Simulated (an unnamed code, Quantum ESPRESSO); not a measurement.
# Gauge factor of the direct gap of a hypothetical 1T-SrClI monolayer, and its extrapolation to −3 % strain

A monolayer grown on a mismatched substrate can be strained equally in both in-plane directions, and its optical gap shifts. The gauge factor is the shift of the gap for each per cent of strain. Here it is drawn from four computed gaps of 1T-SrClI, a hypothetical monolayer not known to exist free-standing. Three simple laws then predict the gap at a fifth strain, whose run was withheld from the fits.

The strain $\varepsilon$ is the relative change of the in-plane lattice constant, positive in tension. Each row is a single density-functional run (PBE) with the atomic heights held at their unstrained values. The gap $E_g$ is the least direct gap on the k mesh.

| quantity | symbol | value | unit | origin |
| --- | --- | --- | --- | --- |
| strain of the withheld run | $\epsilon^*$ | −3 | % | setting of the series |
| gap at −1.5 % (first fitted row) | $E_a$ | 4.400 | eV | computed [1] |
| gap at 3 % (last fitted row) | $E_b$ | 4.267 | eV | computed [1] |

[1] Computed: Quantum ESPRESSO 7.5, plane-wave DFT, PBE, GBRV ultrasoft pseudopotentials.

Fitted rows; u = ε less its mean, w = E_g less its mean; the sums of the last two columns are S_xx and S_xy (computed: Quantum ESPRESSO 7.5, plane-wave DFT, PBE, GBRV ultrasoft pseudopotentials):

| row | ε (%) | E_g (eV) | u | w | u² | u·w |
| --- | --- | --- | --- | --- | --- | --- |
| 1 | −1.5 | 4.400 | −2.25 | 0.0640 | 5.062 | −0.14400 |
| 2 | 0.0 | 4.361 | −0.75 | 0.0250 | 0.562 | −0.01875 |
| 3 | 1.5 | 4.316 | 0.75 | −0.0200 | 0.562 | −0.01500 |
| 4 | 3.0 | 4.267 | 2.25 | −0.0690 | 5.062 | −0.15525 |
| sum | 3.0 | 17.344 |  |  | 11.248 | −0.33300 |
| mean | 0.75 | 4.3360 |  |  |  |  |

## A student's solution (contains an error)

For small strain I take $E_g=E_0+D\varepsilon$. Least squares gives

$$D=\frac{S_{xy}}{S_{xx}}=\frac{-0.33300}{11.248}=-0.0296\ \text{eV per \%}.$$

Biaxial strain stretches the monolayer in two directions, so each per cent counts twice. Per unit strain the slope is therefore

$$D_1=\frac{100\times(-0.0296)}{2}=-1.48\ \text{eV}.$$

## Tutor's comments: length strain and area strain

The fit is right; the factor ½ is not. The area goes as the square of the lattice constant, so its relative change is $2\varepsilon$, and −1.48 eV is the slope against relative area. The law and the table use the linear strain $\varepsilon$, for which only the conversion from per cent to unit strain is needed:

$$D_1=100\times(-0.0296)=-2.96\ \text{eV},$$

$$D=1000\times(-0.0296)=-29.6\ \text{meV per \%}.$$

Putting the slope back into the table would have exposed the slip. From −1.5 % to 3 % the strain grows by 0.045, and a slope of −1.48 eV lowers the gap by only about 0.07 eV. The tabulated gap falls from 4.400 to 4.267 eV, about 0.13 eV and so twice as much.

## Why a line, and which edge moves

To first order each band edge shifts in proportion to the strain, $E_c=E_{c0}+a_c\varepsilon$ and $E_v=E_{v0}+a_v\varepsilon$, where $a_c$ and $a_v$ are the deformation potentials. Subtraction gives $E_g=E_0+D\varepsilon$ with $D=a_c-a_v$, provided the same two states bound the gap throughout.

Band edges from the vacuum level in the fitted rows, and both gaps (computed: Quantum ESPRESSO 7.5, plane-wave DFT, PBE, GBRV ultrasoft pseudopotentials):

| ε (%) | valence top (eV) | conduction bottom (eV) | fundamental gap (eV) | least direct gap (eV) |
| --- | --- | --- | --- | --- |
| −1.5 | −6.587 | −2.187 | 4.400 | 4.400 |
| 0 | −6.633 | −2.272 | 4.361 | 4.361 |
| 1.5 | −6.672 | −2.357 | 4.316 | 4.316 |
| 3 | −6.705 | −2.438 | 4.267 | 4.267 |

Both edges sink under tension, the conduction edge faster, so the gap closes. The monolayer carries chlorine on one face and iodine on the other and so has two vacuum levels; the separate shifts depend on which is taken, but their difference does not. The fundamental and direct gaps coincide in all four rows. In the full calculation at −3 % another valley has taken over the conduction edge, and the fundamental gap lies below the direct one. The predictions below are therefore for the direct gap only.

Minimising $\sum(E_{g,i}-E_0-D\varepsilon_i)^2$ with respect to $E_0$ makes the line pass through the means; minimising with respect to $D$ gives the slope already used. Hence

$$E_0=\bar E_g-D\bar\varepsilon=4.3360-(-0.0296)\times0.75=4.3582\ \text{eV}.$$

Residuals of the line, E_g less (intercept + slope × ε) (arithmetic):

| ε | E_g | line | residual |
| --- | --- | --- | --- |
| −1.5 | 4.400 | 4.4026 | −0.0026 |
| 0.0 | 4.361 | 4.3582 | 0.0028 |
| 1.5 | 4.316 | 4.3138 | 0.0022 |
| 3.0 | 4.267 | 4.2694 | −0.0024 |

The end rows lie below the line and the middle rows above it: the gap curves downwards. The scatter is the root of the summed squared residuals $r_i$ over $n-2=2$:

$$s=\sqrt{\frac{\sum r_i^2}{2}}=0.0035\ \text{eV}.$$

## The line carried to −3 %

$$E^*_{\rm lin}=4.3582+(-0.0296)\times(-3.000)=4.447\ \text{eV}.$$

For independent random errors, the variance of a prediction adds the scatter of a new row, the error of the mean, and the error of the slope multiplied by the distance from the centre:

$$\sigma_{\rm pred}=s\sqrt{1+\frac1n+\frac{(\varepsilon^*-\bar\varepsilon)^2}{S_{xx}}}$$

$$\sigma_{\rm pred}=0.0035\sqrt{1+\frac14+\frac{(-3.750)^2}{11.248}}=0.0055\ \text{eV}.$$

The scatter here is misfit and rounding, so this is a guide without a confidence level.

## A power law with the same two parameters

If the gap were a bonding–antibonding splitting, it would fall as a power of the bond length. Taking the lattice constant in place of the bond length,

$$E_g=E_0(1+\varepsilon)^{-p}\approx E_0\left[1-p\varepsilon+\tfrac12p(p+1)\varepsilon^2\right],$$

where $E_0$ is now this law's own zero-strain gap. Through the first and last fitted rows,

$$p=-\frac{\ln(4.267/4.400)}{\ln(1.03/0.985)}=0.687,$$

$$E^*_{\rm pow}=4.400\left(\frac{0.97}{0.985}\right)^{-0.687}=4.447\ \text{eV}.$$

For positive $p$ the quadratic term is positive, so this law curves upwards, against the data. That it matches the line to the last digit owes something to the fitting: the line uses all four rows, the power law only the outer two.

## Freeing the curvature

For a parabola sampled at equal steps, the change from one step to the next is constant. Going towards compression, the last step less the first contains two such second differences, so their mean is

$$\bar\delta^2=\frac{(4.400-4.361)-(4.316-4.267)}{2}=-0.0050\ \text{eV}.$$

The next gap is the last one plus the last step plus this constant:

$$E^*_{\rm par}=4.400+(4.400-4.361)+(-0.0050)=4.434\ \text{eV}.$$

Rounding of the tabulated gaps can move this by 2 to 3 meV.

| step | symbol | value | unit |
| --- | --- | --- | --- |
| slope of the gap | $D$ | −0.0296 | eV per % |
| gap at zero strain on the line | $E_0$ | 4.3582 | eV |
| scatter about the line | $s$ | 0.0035 | eV |
| gauge factor of the gap | $D$ | −29.6 | meV per % |
| the same per unit strain | $D_1$ | −2.96 | eV |
| predicted gap, straight line | $E^*_{\rm lin}$ | 4.447 | eV |
| standard error of a prediction at the withheld row | $\sigma_{\rm pred}$ | 0.0055 | eV |
| exponent of the power law through the first and last fitted rows | $p$ | 0.687 | – |
| predicted gap, power law | $E^*_{\rm pow}$ | 4.447 | eV |
| mean second difference of the four rows | $\bar\delta^2$ | −0.0050 | eV |
| predicted gap, parabola: last row plus last step plus the second difference | $E^*_{\rm par}$ | 4.434 | eV |

## Against the withheld run and a second functional

| quantity | model | reference value | unit | model less reference |
| --- | --- | --- | --- | --- |
| least direct gap on the mesh at −3 %, parabola | 4.434 | 4.434 (a) | eV | 0 |
| least direct gap on the mesh at −3 %, straight line | 4.447 | 4.434 (a) | eV | +0.013 |
| least direct gap on the mesh there, power law | 4.447 | 4.434 (a) | eV | +0.013 |
| gauge factor, against the same four strains at another level | −29.6 | −30.7 (b) | meV per % | +1.1 (+3.6 %) |

(a) Full calculation of the withheld strain, by Quantum ESPRESSO 7.5, plane-wave DFT, PBE, GBRV ultrasoft pseudopotentials.

(b) Full calculation: Quantum ESPRESSO 7.5, plane-wave DFT, LDA, GBRV ultrasoft pseudopotentials.

The parabola agrees with the withheld run within rounding. The line and the power law are both too high by 0.013 eV, more than twice the standard error of prediction. The cause is shown by the parabola: allowing the curvature already visible in the fitted rows removes the whole miss. On the vacuum reference used, that curvature comes from the valence edge, whose descent slows clearly from row to row. The descent of the conduction edge slows a little too, which works against the curvature but is too weak to cancel it.

The withheld run has the same functional and clamped heights as the fitted ones, so it tests the extrapolation and not the physics they share. The LDA series, on the same geometry, gives a gauge factor steeper by 1.1 meV per %. The curvature matters more: the local slope runs from about −26 meV per % at the compressed end of the fitted range to about −33 at the stretched end. The fitted −29.6 meV per % is thus an average, belonging to the centre of the data at 0.75 %. For −3 %, the parabola's 4.434 eV is the prediction to use.

## The next calculation

The heights should be relaxed at every strain, because a real sheet thins when stretched. Thinning alters the Sr–halogen bonds and the distance between the two halogen layers, so it changes the gauge factor; the clamped value is not the one an experiment would see.

For the gap itself, a hybrid functional would raise the value, which PBE understates. Spin–orbit coupling, left out here, should lower it by pushing up a valence top of iodine p character.

Measured cost of this study's runs, whether or not they are used above (SrICl), on shared hosts:

| program | run | level | atoms | k-mesh | cutoff | hardware | wall time |
| --- | --- | --- | --- | --- | --- | --- | --- |
| unnamed code | cell relaxation | PBE | 3 | 6×6×1 | 420 eV | 2 threads of Arm Neoverse N1 | 26 s |
